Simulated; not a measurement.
### How much does Au in Ag(111), 2x2 scatter?

The cell holds 44 atoms: 43 Ag and 1 Au. Its edges and angles: a = 5.779 Å, b = 5.779 Å, c = 26.004 Å, α = 86.8°, β = 93.2°, γ = 120.0°. It derives from Ag. Regions: lead, 24 atoms (24 Ag); scattering region, 20 atoms (19 Ag and 1 Au). The structure is stacked along c, and the current runs across the ab planes.

| Quantity | Value |
| --- | --- |
| method | plane-wave DFT, PBE, PAW files; relaxation with the lead's layers held; PAW set soft_1 (and 2 further levels or steps) |
| program | unnamed code |
| settings of one run | cutoff 420 eV, 4×4×1 k-mesh, Fermi-Dirac occupations, smearing width 0.1 eV, face Ag(111), defect Au, site substitutional, lateral cell 2x2, PAW set soft 1 |
| cost | 4 runs, 16 min in all on 4 threads of Arm Neoverse V1, shared host (the runs of this entry) |
| notes | Spin-orbit coupling is left out, which matters for Au. |
| share of channels that pass, rigid | 0.984 |
| area resistance, rigid | 0.0185 fΩ m² |
| resistivity per at.% from the area resistance, times 3/4, rigid | 0.235 µΩ cm |
| share of channels that pass, relaxed | 0.983 |
| area resistance, relaxed | 0.0196 fΩ m² |
| resistivity per at.% from the area resistance, times 3/4, relaxed | 0.249 µΩ cm |

The plane of defects adds 0.020 fΩ m². Scaled to one atomic per cent that is 0.33 µΩ cm as it stands and 0.25 with the factor 3/4 for isotropic scattering on a spherical Fermi surface. These are rough estimates of the dilute value, not bounds. One Au in each 2x2 cell reflects 1.7 % of the lead's channels.

[Hosts, paths, dates, database ids (printed as entryN), source tags and the programs' standing remarks are cut or masked in the printed files.]
